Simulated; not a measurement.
# Li on Mg(0001), fcc start, 2x2 cell: photoemission fingerprints, part 3 of 4

What would XPS and UPS show for Li on Mg(0001), fcc start, 2x2 cell?

DFT, PBE, plane-wave PAW, default files, scalar-relativistic.

So far, work function, upper face (eV): step 2 (the clean face) 3.76; step 3 (relaxation) 2.19.

### 4. Layer-resolved bands, DOS and potential (continued)

A(k,E), bottom over k along the path and E. Zero: Fermi level.

Ten even steps from '0' (0.00 eV⁻¹) to '9' (1.60 eV⁻¹), each cell a mean:
```
434262111233333210233224442545
365653111011111001141141111463
545941112210000121134323356435
337520010122222101113425531223
254111001100000011005341001582
985302100122112100031532246339
862120210000000001310225421168
832021022000000013103331113878
142202101331112320031147897551
013110310012332000210124456300
012111032000000013102136531000
002312002310001230021230000000
000331200033443100111410000000
000032121000000002204200000000
000013212200000131132000000000
000002330133233201330000000000
000000223100100023210000000000
000000032431112432100000000000
000000002223442231000000000000
000000000133333200000000000000
000000000000000000000000000000
000000000000000000000000000000
```
Columns: k along the path (Å⁻¹) from 0 to 3.11; rows upwards: E (eV) from -7.7 to 3.28.

Peaks of A(k,E) at the labelled points: for each region the eleven nearest the zero at most, each over 6 % of that point's highest, less those above the energy where the solved bands run out; weight and spread sum the levels within three half widths or 0.3 eV, so near peaks share levels. Peaks of the spectral function, the first 40 of 83 rows:

```csv
point,weight on,E (eV),A (1/eV),weight near the peak,rms spread of levels (eV)
K,total,-0.32,9.482,2.987,0.017
K,total,0.36,8.406,3.012,0.075
K,total,1.44,3.079,1.011,0.049
K,total,1.86,2.738,1.234,0.137
K,total,2.18,4.362,1.494,0.08
K,total,3.06,3.444,1.161,0.078
K,top,-0.32,1.261,0.377,0.017
K,top,0.38,2.583,1.074,0.096
K,top,1.46,1.069,0.353,0.051
K,top,1.86,1.377,0.629,0.141
K,top,2.16,1.163,0.37,0.076
K,top,3.06,0.95,0.352,0.093
K,middle,-0.32,4.952,1.594,0.017
K,middle,0.36,1.439,0.481,0.071
K,middle,1.44,0.909,0.294,0.048
K,middle,2.18,1.565,0.545,0.079
K,middle,3.06,1.015,0.336,0.074
K,bottom,-0.32,3.263,1.015,0.016
K,bottom,0.36,4.384,1.456,0.053
K,bottom,1.44,1.101,0.364,0.049
K,bottom,2.18,1.658,0.578,0.081
K,bottom,3.06,1.477,0.472,0.061
Γ,total,-6.64,3.246,0.999,0
Γ,total,-5.88,3.255,0.997,0
Γ,total,-4.64,3.216,0.996,0
Γ,total,-2.98,3.18,0.989,0
Γ,total,-1.36,2.475,0.99,0.092
Γ,total,0.4,3.104,0.97,0.019
Γ,total,1.46,2.56,0.985,0.089
Γ,total,2.62,3.292,0.977,0
Γ,total,3.04,3.246,0.963,0.008
Γ,top,-6.64,0.457,0.137,0
Γ,top,-5.88,1.1,0.34,0
Γ,top,-4.64,1.077,0.334,0
Γ,top,-2.98,0.989,0.307,0
Γ,top,-1.36,0.851,0.35,0.097
Γ,top,0.4,1.902,0.599,0.022
Γ,top,1.46,1.206,0.457,0.086
Γ,top,2.62,0.919,0.276,0
Γ,top,3.04,0.575,0.165,0.019
```

The DOS has structure finer than the step of the table below, so its rows give means over 0.5 eV, whole bins alone (the curve runs from -8.53 to 3.77 eV). Peaks (eV: height): total -0.93: 10.7, 1.07: 12.4, 2.08: 13.7, 3.48: 16.0; Mg 3s -4.12: 6.67, -2.92: 7.44, -2.52: 5.46, -1.82: 5.93; Mg 3p* -0.93: 5.46, 1.07: 8.28, 2.08: 10.6, 3.48: 14.0; Li 2s -1.02: 0.450, -0.42: 0.374, 0.78: 0.880, 1.27: 0.967; Li 2p* -0.93: 0.342, 1.07: 0.517, 2.08: 0.662, 3.48: 0.874.

* holds the states left over by the projection beside any projected weight of its own, shared among the starred shells. The DOS by E, zero at the Fermi level; means over each step; values in states/eV/cell:

| E (eV) | total | Mg 3s | Mg 3p* | Li 2s | Li 2p* |
| --- | --- | --- | --- | --- | --- |
| -7.5 | 0 | 0 | 0 | 0 | 0 |
| -7.0 | 0.0358 | 0.0356 | 9.6e-5 | 7.9e-5 | 5.9e-6 |
| -6.5 | 1.08 | 1.08 | 0.00330 | 0.00237 | 2.0e-4 |
| -6.0 | 1.81 | 1.79 | 0.0106 | 0.00736 | 6.5e-4 |
| -5.5 | 3.05 | 3.00 | 0.0293 | 0.0186 | 0.00180 |
| -5.0 | 3.43 | 3.35 | 0.0543 | 0.0209 | 0.00335 |
| -4.5 | 3.26 | 3.12 | 0.0926 | 0.0461 | 0.00575 |
| -4.0 | 5.28 | 4.99 | 0.214 | 0.0584 | 0.0133 |
| -3.5 | 3.83 | 3.52 | 0.242 | 0.0505 | 0.0151 |
| -3.0 | 6.26 | 5.52 | 0.576 | 0.130 | 0.0360 |
| -2.5 | 5.26 | 4.31 | 0.726 | 0.174 | 0.0453 |
| -2.0 | 7.03 | 5.33 | 1.44 | 0.171 | 0.0897 |
| -1.5 | 5.84 | 3.71 | 1.84 | 0.177 | 0.115 |
| -1.0 | 9.06 | 3.89 | 4.49 | 0.400 | 0.280 |
| -0.5 | 7.00 | 2.14 | 4.29 | 0.299 | 0.268 |
| 0.0 | 7.76 | 2.16 | 5.13 | 0.153 | 0.321 |
| 0.5 | 7.86 | 2.40 | 4.54 | 0.639 | 0.284 |
| 1.0 | 11.0 | 2.89 | 6.92 | 0.781 | 0.432 |
| 1.5 | 9.00 | 1.03 | 7.09 | 0.437 | 0.443 |
| 2.0 | 12.3 | 1.78 | 9.75 | 0.169 | 0.610 |
| 2.5 | 10.2 | 1.24 | 8.38 | 0.0623 | 0.524 |
| 3.0 | 11.6 | 0.585 | 10.3 | 0.0595 | 0.644 |
| 3.5 | 14.6 | 1.01 | 12.8 | 0.0228 | 0.798 |

This run's widths, added to any smearing of the DOS itself: Gaussian 0.15 eV, Lorentzian 0.05 eV. The intensity by binding energy, zero at the Fermi level; values in % of the maximum within 13 eV:

```csv
binding energy (eV),21.2 eV,100 eV,150 eV,1486.7 eV,8047.8 eV
-1.0,0.413,0.429,0.446,0.366,0.345
-0.5,0.917,0.959,0.992,0.760,0.703
0.0,25.5,30.1,32.4,23.1,20.3
0.5,68.0,62.1,58.2,35.2,32.2
1.0,98.3,98.1,97.9,71.6,66.4
1.5,43.7,44.2,47.7,50.1,50.1
2.0,61.5,69.7,77.8,81.8,80.7
2.5,54.3,56.2,62.1,71.5,72.4
3.0,57.0,68.1,80.0,95.0,94.7
3.5,27.0,35.6,42.4,48.0,46.9
4.0,35.7,45.3,56.1,73.7,74.0
4.5,24.5,31.2,37.7,46.2,45.9
5.0,24.3,30.8,39.5,56.5,57.4
5.5,20.1,25.9,33.0,46.5,47.2
6.0,8.71,10.2,13.6,22.4,23.3
6.5,6.05,6.53,9.08,16.9,17.9
7.0,0.346,0.395,0.513,0.810,0.840
7.5,0.153,0.179,0.221,0.305,0.311
8.0,0.106,0.124,0.151,0.198,0.200
8.5,0.0805,0.0942,0.113,0.144,0.145
```

Maxima picked by a test of local sharpness, so broad peaks and shoulders can be missing; peaks within 0.45 eV of a curve's cut are left out. Valence peaks, by row, the first 40 of 55 rows:

```csv
photon energy (eV),binding energy (eV),height (% of the maximum within 13 eV),main shell,its share (%)
21.2,6.15,9.228,Mg 3s,92.69
21.2,5.65,20.23,Mg 3s,87.84
21.2,5.45,20.4,Mg 3s,85.87
21.2,4.9,29.37,Mg 3s,86.15
21.2,4.15,45.7,Mg 3s,76.04
21.2,3.75,36.4,Mg 3s,75.04
21.2,2.95,62.04,Mg 3s,61.11
21.2,2.5,55.66,Mg 3s,47.57
21.2,2.05,62.84,Mg 3s,50.4
21.2,1,100,Li 2s,55.25
21.2,0.45,70.68,Li 2s,62.57
100,6.15,10.09,Mg 3s,95.33
100,5.45,26.54,Mg 3s,92.48
100,4.9,37.27,Mg 3s,92.24
100,4.15,59.55,Mg 3s,86.92
100,3.7,46.47,Mg 3s,84.98
100,2.95,72.08,Mg 3s,75.41
100,2.5,57.51,Mg 3s,62.78
100,2.1,71.49,Mg 3s,67.65
100,1,100,Mg 3s,38.91
100,0.4,64.86,Li 2s,43.19
150,6.15,13.94,Mg 3s,97.64
150,5.65,32.6,Mg 3s,96.39
150,5.45,33.66,Mg 3s,95.91
150,4.9,47.7,Mg 3s,95.69
150,4.15,72.37,Mg 3s,92.34
150,3.75,56.53,Mg 3s,91.38
150,2.95,84.01,Mg 3s,84.49
150,2.5,63.56,Mg 3s,75.27
150,2.1,79.69,Mg 3s,78.02
150,1.85,77.69,Mg 3s,76.59
150,1,100,Mg 3s,50.19
150,0.35,61.68,Mg 3p*,40.65
1487,6.15,25.57,Mg 3s,99.9
1487,5.65,48.8,Mg 3s,99.83
1487,4.9,68.31,Mg 3s,99.75
1487,4.15,88.22,Mg 3s,99.47
1487,3.75,70.61,Mg 3s,99.33
1487,2.95,100,Mg 3s,98.71
1487,2.5,73.35,Mg 3s,97.88
```

From the Fermi level. The planar mean, electrostatic potential by z:

```csv
z (Å),"planar mean, electrostatic potential (eV)"
0.0,2.77
0.5,3.08
1.0,3.39
1.5,3.69
2.0,3.71
2.5,3.71
3.0,3.71
3.5,3.70
4.0,3.69
4.5,3.66
5.0,3.56
5.5,3.27
6.0,2.43
6.5,0.259
7.0,-5.35
7.5,-11.8
8.0,-5.15
8.5,0.137
9.0,0.556
9.5,-3.49
10.0,-11.4
10.5,-6.91
11.0,-0.319
11.5,0.832
12.0,-2.24
12.5,-10.5
13.0,-8.71
13.5,-1.07
14.0,0.981
14.5,-1.08
15.0,-8.47
15.5,-10.4
16.0,-2.66
16.5,1.04
17.0,1.70
17.5,1.02
18.0,1.43
18.5,1.92
19.0,2.08
19.5,2.15
20.0,2.17
20.5,2.18
21.0,2.19
21.5,2.19
22.0,2.19
22.5,2.19
23.0,2.19
23.5,2.20
24.0,2.50
```

Shapes are the site's partial DOS without matrix elements, which overweights lines from ligand s bands. Table of intensity, Mg L2,3 by emission energy less the core level's binding energy, zero at the Fermi level; read off at these points:

emission energy less the core level's binding energy (eV), intensity, Mg L2,3 (% of the unpolarised maximum) and a bar:
```
    -8.53        0.0 
    -8.22        0.0 
    -8.03        0.0 
    -7.72        0.0 
    -7.42        0.4 
    -7.22        1.5 
    -6.92        6.4 ##
    -6.62       16.0 #####
    -6.42       23.6 #######
    -6.12       34.9 ##########
    -5.83       46.4 ##############
    -5.62       52.6 ################
    -5.33       58.3 #################
    -5.03       64.3 ###################
    -4.83       68.5 #####################
    -4.53       75.5 #######################
    -4.22       85.2 ##########################
    -4.03       88.4 ###########################
    -3.73       85.3 ##########################
    -3.42       85.4 ##########################
    -3.12       95.0 #############################
    -2.92       99.5 ##############################
    -2.83      100.0 ##############################
    -2.62       98.7 ##############################
    -2.33       97.9 #############################
    -2.12       98.5 ##############################
    -1.82       94.4 ############################
    -1.52       84.7 #########################
    -1.32       79.4 ########################
    -1.02       71.8 ######################
    -0.72       59.0 ##################
    -0.53       49.5 ###############
    -0.23       35.7 ###########
    -0.03       25.2 ########
     0.07       19.8 ######
     0.28       10.3 ###
     0.57        2.3 #
     0.88        0.3 
     1.07        0.1 
     1.38        0.0
```

Window up to 3.8 eV. Shell moments, by row:

```csv
element,shell,occupied states an atom,centre of occupied part (eV),rms width of occupied part (eV),centre up to the window's top (eV),rms width up to the window's top (eV)
Li,2s,0.8124,-1.762,1.283,-0.08722,1.721
Mg,3s,1.469,-3.109,1.65,-2.157,2.43
Mg,3p*,0.5154,-1.118,0.9551,1.59,1.719
Li,2p*,0.5153,-1.117,0.9538,1.59,1.719
```

Shapes are the site's partial DOS without matrix elements, which overweights lines from ligand s bands. Emission peaks, by row:

```
   line  energy (eV)  height (%)
Mg L2,3           -4       88.46
Mg L2,3        -2.85         100
Mg L2,3        -2.15       98.56
```

The spectra weight each projected shell by its atomic cross section (Dirac–Hartree–Slater) and angular factor, for unpolarised light with the analyser at 45° from the beam. Broadening, on top of any smearing of the DOS itself: a Gaussian of 0.15 eV and a Lorentzian of 0.05 eV plus 0 times the binding energy (full widths), Fermi edge at 300 K. Each atom is damped by exp[−depth/(λ cos θ)], θ = 75° from the normal, λ from the universal curve. Curves are cut 10 eV under the photon energy, above any shell that the free atom's threshold puts out of reach, or at the lower edge of the window: 8.6 eV at 21.2 eV, 8.6 eV at 100 eV, 8.6 eV at 150 eV, 8.6 eV at 1486.7 eV and 8.6 eV at 8047.8 eV. A star in tables and legends marks shells that hold the states left over by the projection (26.5 % of the filled ones), a stand-in for orbitals that the files don't project on. Dipole terms alone, which is rough above 3 keV; no background, satellites or final-state effects.

How the area divides among the shells (%):

| shell | 21.2 eV | 100 eV | 150 eV | 1486.7 eV | 8047.8 eV |
| --- | --- | --- | --- | --- | --- |
| Li 2s | 39.0 | 23.1 | 13.5 | 0.6 | 0.1 |
| Mg 3s | 49.3 | 63.0 | 73.5 | 96.6 | 99.2 |
| Mg 3p* | 7.5 | 13.1 | 12.7 | 2.8 | 0.6 |
| Li 2p* | 4.2 | 0.8 | 0.3 | 0.0 | 0.0 |

Cross sections used, in Mb an electron:

```
 shell  21.2 eV  100 eV  150 eV  1486.7 eV  8047.8 eV
 Li 2s     0.47   0.018  0.0070     1.1e-5     4.6e-8
 Mg 3s     0.12   0.029   0.016     1.8e-4     2.0e-6
Mg 3p*    0.039   0.016  0.0072     1.3e-5     2.9e-8
Li 2p*    0.075  8.0e-4  2.3e-4     3.3e-8    2.3e-11
```

Regions along c: top from 14.0 to 21.5 Å, middle from 10.4 to 14.0 Å, bottom from 3.5 to 10.4 Å.

States with weight above 0.08 nearest the zero at K of the zone, within the window kept, -6.6 to 3.3 eV (levels that the program groups as degenerate share a row):

```csv
E (eV),"weight, total","weight, top","weight, middle","weight, bottom"
-0.34,1.00,0.14,0.51,0.35
-0.31,0.99,0.12,0.41,0.47
-0.30,1.00,0.12,0.68,0.19
0.16,0.37,0.23,0.06,0.09
0.34,0.98,0.34,0.17,0.47
0.36,1.00,0.07,0.14,0.78
0.40,0.63,0.41,0.12,0.11
1.44,0.74,0.25,0.22,0.27
1.55,0.27,0.10,0.07,0.10
1.85,0.54,0.34,0.15,0.05
```

States with weight above 0.08 nearest the zero at Γ of the zone, within the window kept, -6.6 to 3.3 eV (levels that the program groups as degenerate share a row):

| E (eV) | weight, total | weight, top | weight, middle | weight, bottom |
| --- | --- | --- | --- | --- |
| -5.88 | 1.00 | 0.34 | 0.18 | 0.48 |
| -4.64 | 1.00 | 0.33 | 0.31 | 0.35 |
| -2.98 | 0.99 | 0.31 | 0.26 | 0.42 |
| -1.37 | 0.71 | 0.24 | 0.16 | 0.31 |
| -1.19 | 0.24 | 0.09 | 0.06 | 0.09 |
| 0.40 | 0.95 | 0.58 | 0.14 | 0.21 |
| 1.47 | 0.74 | 0.35 | 0.09 | 0.23 |
| 1.68 | 0.24 | 0.10 | 0.03 | 0.08 |
| 2.61 | 0.98 | 0.28 | 0.05 | 0.14 |
| 3.04 | 0.96 | 0.16 | 0.08 | 0.31 |

States with weight above 0.08 nearest the zero at M of the zone, within the window kept, -6.6 to 3.3 eV (levels that the program groups as degenerate share a row):

```
E (eV)  weight, total  weight, top  weight, middle  weight, bottom
 -1.37           0.10         0.05            0.01            0.04
 -1.19           0.25         0.09            0.04            0.12
 -1.16           0.62         0.21            0.11            0.30
 -1.12           0.63         0.23            0.10            0.30
 -1.06           0.32         0.09            0.07            0.17
  0.06           0.33         0.13            0.10            0.10
  0.14           0.62         0.30            0.18            0.14
  0.22           0.62         0.14            0.21            0.28
  0.32           0.33         0.09            0.11            0.13
  1.47           0.09         0.03            0.03            0.04
```

The largest force component on a free atom is 0.013 eV/Å, so the atoms are at rest for these settings too. At the Fermi level the DOS is 8.60 states/eV a cell.

### 5. Z+1 stand-in on atom 3

System of this step: LiMg15Al. The cell holds 17 atoms: 1 Li, 15 Mg and 1 Al. Cell: a = 6.380 Å, b = 6.380 Å, c = 24.435 Å, α = 90.0°, β = 90.0°, γ = 60.0°. It derives from Mg. Regions: ad, 1 atom (1 Li); L1, 4 atoms (3 Mg and 1 Al); L2, 4 atoms (4 Mg); L3, 4 atoms (4 Mg); rest, 4 atoms (4 Mg). Vacuum lies along c.

An atom with a screened core hole acts much like the next element, so total energies with that element on different sites give core-level shifts.

input.yaml

```yaml
crystal:
  lattice:
    - [6.38, 0.0, 0.0]
    - [3.19, 5.5252420761, 0.0]
    - [0.0, 0.0, 24.435]
  atoms:
    - { symbol: Li, position: [0.168801145, 0.1666519441, 0.7171988287] }
    - { symbol: Mg, position: [-0.0016994247, -0.0017649168, 0.6246586639] }
    - { symbol: Al, position: [0.5039252734, -0.0019328214, 0.6244354321] }
    - { symbol: Mg, position: [-0.0017888842, 0.5037029383, 0.6245473169] }
    - { symbol: Mg, position: [0.4999762421, 0.4999966514, 0.6343429084] }
    - { symbol: Mg, position: [0.8318263102, 0.3340758906, 0.5197630142] }
    - { symbol: Mg, position: [0.3340654325, 0.3340924719, 0.5197001329] }
    - { symbol: Mg, position: [0.83343753, 0.8333355742, 0.518747498] }
    - { symbol: Mg, position: [0.3340585868, 0.8318338474, 0.5197309297] }
    - { symbol: Mg, position: [0.0, 0.0, 0.413136894] }
    - { symbol: Mg, position: [0.5, 0.0, 0.413136894] }
    - { symbol: Mg, position: [0.0, 0.5, 0.413136894] }
    - { symbol: Mg, position: [0.5, 0.5, 0.413136894] }
    - { symbol: Mg, position: [0.833333333, 0.333333333, 0.306936771] }
    - { symbol: Mg, position: [0.333333333, 0.333333333, 0.306936771] }
    - { symbol: Mg, position: [0.833333333, 0.833333333, 0.306936771] }
    - { symbol: Mg, position: [0.333333333, 0.833333333, 0.306936771] }
kpoints:
  mp_grid: { grid: [6, 6, 1] }
scf:
  occupations: { method: fermi_dirac, width: 0.05 }
  n_extra_bands: 16
hamiltonian:
  xc: pbe
  pseudopotentials: { kind: paw }
output:
  forces: true
  write_potential: true
  volumetric_format: []
efield:
  axis: 3
  dipole_correction: true
```

Command:

```console
$ dft run input.yaml --threads 8 --pin off --max-ram 20480MiB --backend cpu --events-out ev --progress --plain --runs-dir out
```

Numbers of over 12 decimals in the logs are rounded to 6 here.

Log:

```text
[...]
Crystal: 17 atoms, lattice volume = 861.359 Å³
Basis set: ecut = 420 eV, 16869 PW (Γ), exchange–correlation on 90×90×360 points (8 copies of the dense FFT grid, shifted against one another)
Bands: 94, of which v1, the nominal top of the filled ones, is band 78 counted from 1 (77 counted from 0)
Symmetry: 1 space group operations
[...]
k-points: 20 of 36 (time reversal used)
[...]
SCF iter   1: F=—  HF=-29596.478889 eV  |F-HF|=—  |Δ(HF+E_count)|=         —  Δρ=1.17e-3  dr2=1.73e-1  ethr=1.77e-3  p=0.324 e·Å  D=6.80e-2 V/Å  ΔV_dip=-1.66 eV  dr2_dipole=3.90e-2  V_vac-E_F(+/−)=2.12/3.79 eV  ⟨swp⟩=12.2  Hψ=9376  notcnv=0  defer=32
[...]
SCF iter   6: F=-29596.470564 eV  HF=-29596.470564 eV  |F-HF|=2.94e-8  |Δ(HF+E_count)|=   1.26e-7  Δρ=1.53e-6  dr2=5.77e-8  ethr=6.41e-11  p=0.303 e·Å  D=6.37e-2 V/Å  ΔV_dip=-1.56 eV  dr2_dipole=2.60e-9  V_vac-E_F(+/−)=2.13/3.68 eV  ⟨swp⟩=24.0  Hψ=13990  notcnv=0
[...]
SCF 1 converged in 6 iterations: F = -29596.470564 eV  dr2 = 5.77e-8
[...]
SCF converged after 6 iterations
Free energy (F): -29596.470564 eV
[...]
Internal energy: -29596.400516 eV  (E = F + TS)
E sigma→0 (E₀):  -29596.435540 eV
Entropy (-TS):   -0.070048 eV (-4.120 meV/atom)
Fermi energy:    0.876320 eV
Dipole field:    D = 0.063698 V/Å  (p = 0.303215 e·Å, saw-weighted, corrected)
Work function:   Φ+ = 2.1260 eV   Φ− = 3.6824 eV
[...]
--- Forces (eV/Å), atoms counted from 1 ---
  atom   1  Li     0.14868064    -0.08730705    -0.20375809
  atom   2  Mg    -0.06874377     0.01115740    -0.02221076
  atom   3  Al    -0.05359395     0.03140074    -0.22697825
  atom   4  Mg    -0.04441869     0.05510713    -0.02232906
  atom   5  Mg     0.02310629    -0.01359208    -0.07328767
  atom   6  Mg    -0.00873614     0.00504040    -0.00815816
  atom   7  Mg     0.00388729    -0.10086837     0.14685401
  atom   8  Mg    -0.08807452     0.05091431     0.11863202
  atom   9  Mg     0.08933941     0.04721151     0.14653435
  atom  10  Mg     0.01776136     0.01583907     0.06518080
  atom  11  Mg    -0.01577424     0.00884273     0.08443660
  atom  12  Mg    -0.00506069    -0.02303042     0.06490038
  atom  13  Mg     0.00276618    -0.00132918     0.07323995
  atom  14  Mg     0.00178857    -0.00112753    -0.02686412
  atom  15  Mg    -0.00342490    -0.03146414    -0.03536792
  atom  16  Mg    -0.02494756     0.01448019    -0.04558389
  atom  17  Mg     0.02544011     0.01872801    -0.03531546
  max |Σ_I F_I| component: 7.53e-5 eV/Å
--- Band table (eV; the first three rows and the last of 20) ---
  k-point 0: bands = [... 74 lower, -0.4783, -0.2763, -0.2534, -0.2076, 0.4463, 0.8830, 0.9512, 1.0615, ... 12 higher]
  k-point 1: bands = [... 74 lower, -0.1692, 0.0658, 0.0820, 0.3383, 0.5883, 0.8589, 1.1979, 1.3547, ... 12 higher]
  k-point 2: bands = [... 74 lower, -0.0897, 0.0439, 0.8127, 0.8948, 1.2594, 1.4588, 1.6771, 1.7280, ... 12 higher]
  k-point 19: bands = [... 74 lower, -0.3291, 0.5039, 0.7017, 1.1093, 1.2615, 2.0640, 2.2311, 2.3929, ... 12 higher]
```

Run time: 17 s. Hardware: 8 threads of Intel Xeon at 2.60GHz (Ice Lake), shared host; peak memory 3.6 GiB; 2.2 min of CPU time.

Numbers from this step:

```yaml
free_energy: -29596.4706 eV
energy_at_zero_smearing: -29596.4355 eV
smearing_term_ts: 0.07005 eV
fermi_energy: 0.8763 eV
```

(Part 3 of 4 ends here.)

[Logs are printed without paths, hosts, clocks, repeated set-up lines and the standing remarks that a program may print on its own settings, such as how far it seeks lower states.]

[Hosts, paths, dates, database ids (printed as entryN), source tags and the programs' standing remarks are cut or masked in the printed files.]

[Maps of the electrostatic potential energy from the program leave out the sawtooth potential of an applied field or a dipole correction, so their vacuum need not be flat; work functions include it.]
